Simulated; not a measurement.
## Ru(0001) / 1 layer Re(0001) / Ru(0001): resistance against film thickness

Wanted: interface resistance and thickness dependence for Ru(0001) / 1 layer Re(0001) / Ru(0001).

Method: plane-wave DFT, PBE, PAW files; ballistic transport by layer matching (Landauer), zero bias; PAW set soft_1.

This is a report of a sequence of runs, with most program output left out.

## (1) Starting point

The cell holds 10 atoms: 9 Ru and 1 Re. Cell: a = 2.706 Å, b = 2.706 Å, c = 21.589 Å, α = 90.0°, β = 90.0°, γ = 120.0°. It derives from Ru and Re. Regions: lead, 9 atoms (9 Ru); films, 1 atom (1 Re). The structure is stacked along c, and the current runs across the ab planes.

## (2) With 1 layer

The film is laid into the lead at the lead's in-plane lattice, and the cell closes on the lead's own image. The mesh across the current, 30×30, is finer than the density's, because channels open and close sharply across the zone. Energies from -1 to 1 eV in steps of 0.036 eV cover the slope of the Fermi function at 300 K, so the program can form a conductance.

input.yaml

```yaml
crystal:
  lattice:
    - [2.7058, 0.0, 0.0]
    - [-1.3529, 2.3432915376, 0.0]
    - [0.0, 0.0, 21.5891915272]
  atoms:
    - { symbol: Ru, position: [0.3333333333, 0.6666666667, 0.0495838391] }
    - { symbol: Ru, position: [0.6666666667, 0.3333333333, 0.1487515174] }
    - { symbol: Ru, position: [0.3333333333, 0.6666666667, 0.2479191957] }
    - { symbol: Ru, position: [0.6666666667, 0.3333333333, 0.347086874] }
    - { symbol: Re, position: [0.3333333333, 0.6666666667, 0.4504161609] }
    - { symbol: Ru, position: [0.6666666667, 0.3333333333, 0.5537454477] }
    - { symbol: Ru, position: [0.3333333333, 0.6666666667, 0.652913126] }
    - { symbol: Ru, position: [0.6666666667, 0.3333333333, 0.7520808043] }
    - { symbol: Ru, position: [0.3333333333, 0.6666666667, 0.8512484826] }
    - { symbol: Ru, position: [0.6666666667, 0.3333333333, 0.9504161609] }
kpoints:
  mp_grid: { grid: [16, 16, 2] }
hamiltonian:
  xc: pbe
  pseudopotentials: { kind: paw, paw: { folder: soft_1 } }
scf:
  occupations: { method: fermi_dirac, width: 0.1 }
output:
  transmission: { leads: [[0, 2]], kmesh: [30, 30], e_range: [-1.0, 1.0], de: 0.036 }
  write_potential: true
  write_density: true
  volumetric_format: npy
  elf: true
```

On the command line:

```bash
dft run input.yaml --threads 4 --pin off --max-ram 8192MiB --backend cpu --events-out ev --progress --plain --runs-dir out
```

Wall time 2.4 min (4 threads of Arm Neoverse V2, shared host); peak memory 0.95 GiB; 6.8 min of CPU time.

Numbers from this step:

| Property | Result |
| --- | --- |
| free energy | -63778.1097 eV |
| energy at zero smearing | -63777.9746 eV |
| Fermi energy | 23.43 eV |
| cell area | 6.340 Å² |
| step of the lead's potential | 20.7 meV |
| ballistic conductance of the lead | 1.69e15 S/m² |
| estimated errors of the lead's conductance | 0, 3.7, 0 % (band edges, k-mesh, distance from neutral) |
| lead conductance per cell | 1.386 G₀ |
| conductance of the junction | 1.29e15 S/m² |
| junction conductance per cell | 1.052 G₀ |
| estimated errors of the junction's conductance | 0.2, 0.1, 3.9, 5.7, 0 % (energy step, band edges, k-mesh, leads' steps, distance from neutral) |
| area resistance that the stack adds (contact term taken off, spin by spin) | 0.1871 fΩ m² |

Per spin. Transmission, zone mean against energy, zero at the Fermi level:

| energy (eV) | transmission, zone mean |
| --- | --- |
| -1.000 | 1.09 |
| -0.928 | 1.11 |
| -0.856 | 1.13 |
| -0.784 | 1.13 |
| -0.712 | 1.11 |
| -0.676 | 1.11 |
| -0.604 | 1.17 |
| -0.532 | 1.16 |
| -0.496 | 1.17 |
| -0.460 | 1.16 |
| -0.388 | 1.15 |
| -0.316 | 1.15 |
| -0.244 | 1.15 |
| -0.172 | 1.13 |
| -0.100 | 1.08 |
| -0.028 | 1.05 |
| 0.008 | 1.05 |
| 0.080 | 1.06 |
| 0.152 | 1.01 |
| 0.224 | 0.998 |
| 0.296 | 0.942 |
| 0.368 | 0.913 |
| 0.440 | 0.977 |
| 0.512 | 0.998 |
| 0.584 | 0.898 |
| 0.656 | 0.812 |
| 0.692 | 0.859 |
| 0.764 | 0.928 |
| 0.836 | 1.01 |
| 0.908 | 1.05 |
| 0.980 | 1.10 |

Per spin. Table of open channels, zone mean, lead by energy, zero at the Fermi level:

| energy (eV) | open channels, zone mean, lead |
| --- | --- |
| -1.000 | 1.46 |
| -0.928 | 1.50 |
| -0.856 | 1.48 |
| -0.784 | 1.47 |
| -0.712 | 1.46 |
| -0.676 | 1.48 |
| -0.604 | 1.50 |
| -0.532 | 1.53 |
| -0.460 | 1.52 |
| -0.388 | 1.47 |
| -0.316 | 1.48 |
| -0.244 | 1.46 |
| -0.172 | 1.40 |
| -0.100 | 1.38 |
| -0.028 | 1.36 |
| 0.008 | 1.38 |
| 0.080 | 1.47 |
| 0.152 | 1.36 |
| 0.224 | 1.27 |
| 0.296 | 1.26 |
| 0.368 | 1.30 |
| 0.440 | 1.41 |
| 0.512 | 1.52 |
| 0.584 | 1.48 |
| 0.656 | 1.34 |
| 0.692 | 1.50 |
| 0.764 | 1.52 |
| 0.836 | 1.81 |
| 0.908 | 1.80 |
| 0.980 | 1.80 |

Transmission over k1 and k2. At 0.0080 eV from the Fermi level.

Ten even steps from '0' (0.00) to '9' (2.65), each cell a mean:
```
999933200023379999323333333338
699962100001239999323333333323
344943200000024494333333333333
332223201111102232223333333333
310001033333332310001133333333
300000143444444432000002333333
310001334666666654320000333333
331001334666666665332000233323
443100234666556566543200133444
996621144666568765665430226999
999933143666569985666533234999
999983203456657887566644022789
666633101335665565566643201236
332333200133466666666643310023
333333300002345666666643310002
333333310000124454445434200000
333333332000001433333334000000
333333333332223211222210232223
333333333333337331000000233733
433333333333399993100000128999
962333333332399996321000233999
998333333333399999333222333599
```
Columns: k1 (b1) from -0.5 to 0.467; rows upwards: k2 (b2) from -0.5 to 0.467.

Open channels over k1 and k2. At 0.0080 eV from the Fermi level.

Ten even steps from '_' (0.00) to '@' (3.00), each cell a mean:
```
@@@@@@@@------______::----%%@@@@@@@@----------------------%%
**@@@@@@**----________..----@@@@@@@@------------------------
--====@@==----____________--====@@==------------------------
----------==**--------------++====--------------------------
--........====++++++++++++++++**==--........----------------
--________----********************--::________::------------
--..______----**********************==--..______------------
----::____----************************++--::____------------
====----__----**************##************----__------======
@@@@****--==--************%%@@%%%%**********==--==--**@@@@@@
@@@@@@@@--==++************##@@@@@@************++**--++@@@@@@
@@@@@@@@%%--++--++**********@@@@@@@@************--++--%%%%@@
********------..--==************%%**************----..----**
--------------____----**************************----____----
--------------______::--++**********************----______::
--------------..______..--==********************----________
----------------::________--==******************----________
----------------------------++++==--------------**++--------
----------------------------##--==--............==----##----
==------------------------@@@@@@@@----__________----%%@@@@@@
@@**----------------------@@@@@@@@**----..______------@@@@@@
@@@@%%--------------------@@@@@@@@@@------::::::------++@@@@
```
Columns: k1 (b1) from -0.5 to 0.467; rows upwards: k2 (b2) from -0.5 to 0.467.

ELF in the ca plane at fractional y = 0.667, with atoms of Ru and Re within 0.2 Å of it. It is the smooth field of the valence electrons, not physical close to the nuclei.

Ten even steps from '0' (0.23) to '9' (0.70), each cell a mean:
```
00010024200000010033102211121024200100010034
00010024200100010034101212121024300100010034
23201012101023100012111023201012100023100012
67630100010367621100020389711100010367621100
76750110110576740110120797950210110576740110
76750111110576730211120796950211110576740111
67630100010377620100020489821200010367620100
23201001001023201011011034201001000023201011
```
Columns run along c (16.0 Å, from fractional 0.03 to 0.77 of the cell), rows up along a (2.7 Å). Atoms in or near the plane, at fractional coordinates: Ru at (0.05, 0.33), Ru at (0.25, 0.33), Re at (0.45, 0.33), Ru at (0.65, 0.33).

Valence density in the ca plane at fractional y = 0.667, with atoms of Ru and Re within 0.2 Å of it. It is the smooth field of the valence electrons, not physical close to the nuclei.

Values in units of 1e0 e/Å³, 5 rows by 16 columns, each cell a mean:
```
0.4 0.3 1.4 0.6 0.4 0.3 1.0 1.0 0.4 0.5 0.4 1.5 0.4 0.4 0.3 1.4
1.3 0.5 0.9 0.5 1.1 0.7 0.7 0.7 0.6 1.2 0.4 1.0 0.4 1.3 0.5 0.9
6.8 1.4 0.4 0.4 5.4 3.2 0.4 0.4 2.2 4.6 0.5 0.4 0.8 6.8 1.5 0.4
8.5 1.7 0.3 0.4 6.8 4.0 0.3 0.3 2.7 5.4 0.5 0.3 0.9 8.4 1.9 0.3
2.5 0.6 0.6 0.4 2.0 1.2 0.5 0.5 1.0 2.0 0.4 0.6 0.5 2.5 0.7 0.6
```
Columns run along c (16.0 Å, from fractional 0.03 to 0.77 of the cell), rows up along a (2.7 Å). Atoms in or near the plane, at fractional coordinates: Ru at (0.05, 0.33), Ru at (0.25, 0.33), Re at (0.45, 0.33), Ru at (0.65, 0.33).

Electrostatic potential energy in the ca plane at fractional y = 0.667, with atoms of Ru and Re within 0.2 Å of it. With pseudopotentials it is smooth inside the atoms' cores, unlike the true potential.

Ten even steps from '0' (-69 eV) to '9' (24 eV), each cell a mean:
```
99999976799999999876899999999976799999999876
99999976799999999876799999999976799999999876
87799987899977899987899876799987899977899987
42379999999732489999999643479999999732489999
10059999999400169999998421269999999500169999
10059999999400169999998421269999999500169999
31379999999631379999999632479999999631379999
76799988899976799988999876799988899976799988
```
Columns run along c (16.0 Å, from fractional 0.03 to 0.77 of the cell; values clipped at the 3rd and 97th percentile), rows up along a (2.7 Å). Atoms in or near the plane, at fractional coordinates: Ru at (0.05, 0.33), Ru at (0.25, 0.33), Re at (0.45, 0.33), Ru at (0.65, 0.33).

The lead's potential steps by 21 meV from period to period, small in itself. The program estimates the junction's conductance to 3.9 % from the k-mesh, 0 % from the leads' distance from neutral and 5.7 % from their steps.

By hand: 1/G − 1/G_lead = 1/1.286 − 1/1.693 = 0.187 fΩ m² with G in 10¹⁵ S/m².

## (3) With 3 layers, k-mesh 16×16×1, film layers 3

The stack now holds 3 film layers; the k-mesh follows the cell, and the energies span -0.27 to 0.27 eV.

System of this step: Ru(0001) / 3 layers Re(0001) / Ru(0001). The cell holds 12 atoms: 9 Ru and 3 Re. Its edges and angles: a = 2.706 Å, b = 2.706 Å, c = 26.230 Å, α = 90.0°, β = 90.0°, γ = 120.0°. It derives from Ru and Re. Regions: lead, 9 atoms (9 Ru); films, 3 atoms (3 Re). The structure is stacked along c, and the current runs across the ab planes.

input.yaml

```yaml
crystal:
  lattice:
    - [2.7058, 0.0, 0.0]
    - [-1.3529, 2.3432915376, 0.0]
    - [0.0, 0.0, 26.2304745816]
  atoms:
    - { symbol: Ru, position: [0.3333333333, 0.6666666667, 0.0408103558] }
    - { symbol: Ru, position: [0.6666666667, 0.3333333333, 0.1224310673] }
    - { symbol: Ru, position: [0.3333333333, 0.6666666667, 0.2040517789] }
    - { symbol: Ru, position: [0.6666666667, 0.3333333333, 0.2856724905] }
    - { symbol: Re, position: [0.3333333333, 0.6666666667, 0.3707184456] }
    - { symbol: Re, position: [0.6666666667, 0.3333333333, 0.4591896442] }
    - { symbol: Re, position: [0.3333333333, 0.6666666667, 0.5476608429] }
    - { symbol: Ru, position: [0.6666666667, 0.3333333333, 0.632706798] }
    - { symbol: Ru, position: [0.3333333333, 0.6666666667, 0.7143275095] }
    - { symbol: Ru, position: [0.6666666667, 0.3333333333, 0.7959482211] }
    - { symbol: Ru, position: [0.3333333333, 0.6666666667, 0.8775689327] }
    - { symbol: Ru, position: [0.6666666667, 0.3333333333, 0.9591896442] }
kpoints:
  mp_grid: { grid: [16, 16, 1] }
hamiltonian:
  xc: pbe
  pseudopotentials: { kind: paw, paw: { folder: soft_1 } }
scf:
  occupations: { method: fermi_dirac, width: 0.1 }
output:
  transmission:
    leads: [[0, 2]]
    kmesh: [30, 30]
    e_range: [-0.27, 0.27]
    de: 0.036
  write_potential: true
  write_density: true
  volumetric_format: npy
```

Run time: 78 s. Hardware: 4 threads; peak memory 0.98 GiB.

This step gave:

```
free energy                                                                : -85516.5868 eV
energy at zero smearing                                                    : -85516.4165 eV
Fermi energy                                                               : 23.57 eV
step of the lead's potential                                               : 15 meV
ballistic conductance of the lead                                          : 1.70e15 S/m²
estimated errors of the lead's conductance                                 : 0, 3.6, 0.3 % (band edges, k-mesh, distance from neutral)
lead conductance per cell                                                  : 1.389 G₀
conductance of the junction                                                : 1.06e15 S/m²
junction conductance per cell                                              : 0.8677 G₀
estimated errors of the junction's conductance                             : 0.2, 0.8, 4.9, 7.6, 0.4 % (energy step, band edges, k-mesh, leads' steps, distance from neutral)
area resistance that the stack adds (contact term taken off, spin by spin) : 0.3539 fΩ m²
```

Per spin. The transmission, zone mean by energy, zero at the Fermi level:

| energy (eV) | transmission, zone mean |
| --- | --- |
| -0.270 | 1.01 |
| -0.234 | 0.968 |
| -0.198 | 0.951 |
| -0.162 | 0.912 |
| -0.126 | 0.905 |
| -0.090 | 0.897 |
| -0.054 | 0.896 |
| -0.018 | 0.875 |
| 0.018 | 0.851 |
| 0.054 | 0.845 |
| 0.090 | 0.838 |
| 0.126 | 0.800 |
| 0.162 | 0.785 |
| 0.198 | 0.796 |
| 0.234 | 0.769 |
| 0.270 | 0.757 |

The conductance of the junction is 1.1e15 S/m², 18 % under the 1.3e15 S/m² of the last finished run.

## (4) With 5 layers, k-mesh 16×16×1, film layers 5

The stack now holds 5 film layers; the k-mesh follows the cell, and the energies span -0.27 to 0.27 eV.

System of this step: Ru(0001) / 5 layers Re(0001) / Ru(0001). The cell holds 14 atoms: 9 Ru and 5 Re. Cell: a = 2.706 Å, b = 2.706 Å, c = 30.872 Å, α = 90.0°, β = 90.0°, γ = 120.0°. It derives from Ru and Re. Regions: lead, 9 atoms (9 Ru); films, 5 atoms (5 Re). The structure is stacked along c, and the current runs across the ab planes.

input.yaml, the sections that differ from step 3:

```yaml
crystal:
  lattice:
    - [2.7058, 0.0, 0.0]
    - [-1.3529, 2.3432915376, 0.0]
    - [0.0, 0.0, 30.8717576359]
  atoms:
    - { symbol: Ru, position: [0.3333333333, 0.6666666667, 0.0346748965] }
    - { symbol: Ru, position: [0.6666666667, 0.3333333333, 0.1040246894] }
    - { symbol: Ru, position: [0.3333333333, 0.6666666667, 0.1733744824] }
    - { symbol: Ru, position: [0.6666666667, 0.3333333333, 0.2427242753] }
    - { symbol: Re, position: [0.3333333333, 0.6666666667, 0.3149843581] }
    - { symbol: Re, position: [0.6666666667, 0.3333333333, 0.3901547308] }
    - { symbol: Re, position: [0.3333333333, 0.6666666667, 0.4653251035] }
    - { symbol: Re, position: [0.6666666667, 0.3333333333, 0.5404954762] }
    - { symbol: Re, position: [0.3333333333, 0.6666666667, 0.6156658489] }
    - { symbol: Ru, position: [0.6666666667, 0.3333333333, 0.6879259317] }
    - { symbol: Ru, position: [0.3333333333, 0.6666666667, 0.7572757247] }
    - { symbol: Ru, position: [0.6666666667, 0.3333333333, 0.8266255176] }
    - { symbol: Ru, position: [0.3333333333, 0.6666666667, 0.8959753106] }
    - { symbol: Ru, position: [0.6666666667, 0.3333333333, 0.9653251035] }
# kpoints, hamiltonian, scf, output: as in step 3
```

Elapsed: 92 s, on 4 threads; peak memory 1.2 GiB.

This step gave:

| Quantity | Value |
| --- | --- |
| free energy | -107255.1182 eV |
| energy at zero smearing | -107254.9289 eV |
| Fermi energy | 23.65 eV |
| step of the lead's potential | 16.4 meV |
| estimated errors of the lead's conductance | 0, 3.6, 0.2 % (band edges, k-mesh, distance from neutral) |
| lead conductance per cell | 1.388 G₀ |
| conductance of the junction | 1.05e15 S/m² |
| junction conductance per cell | 0.8612 G₀ |
| estimated errors of the junction's conductance | 0, 0.2, 5.2, 15, 0.2 % (energy step, band edges, k-mesh, leads' steps, distance from neutral) |
| area resistance that the stack adds (contact term taken off, spin by spin) | 0.3605 fΩ m² |

Per spin. Transmission, zone mean against energy, zero at the Fermi level:

| energy (eV) | transmission, zone mean |
| --- | --- |
| -0.270 | 0.929 |
| -0.234 | 0.901 |
| -0.198 | 0.910 |
| -0.162 | 0.905 |
| -0.126 | 0.889 |
| -0.090 | 0.869 |
| -0.054 | 0.865 |
| -0.018 | 0.862 |
| 0.018 | 0.875 |
| 0.054 | 0.853 |
| 0.090 | 0.843 |
| 0.126 | 0.794 |
| 0.162 | 0.776 |
| 0.198 | 0.757 |
| 0.234 | 0.743 |
| 0.270 | 0.758 |

The conductance of the junction is 1.1e15 S/m², 0.75 % under the 1.1e15 S/m² of the last finished run, within the error estimates, leads' steps apart, of 4.9 and 5.2 %. The estimate from the leads' steps, 15 %, is larger still.

(Part 1 of 2 ends here.)

[Logs are printed without paths, hosts, clocks, repeated set-up lines and the standing remarks that a program may print on its own settings, such as how far it seeks lower states.]

[Hosts, paths, dates, database ids (printed as entryN), source tags and the programs' standing remarks are cut or masked in the printed files.]
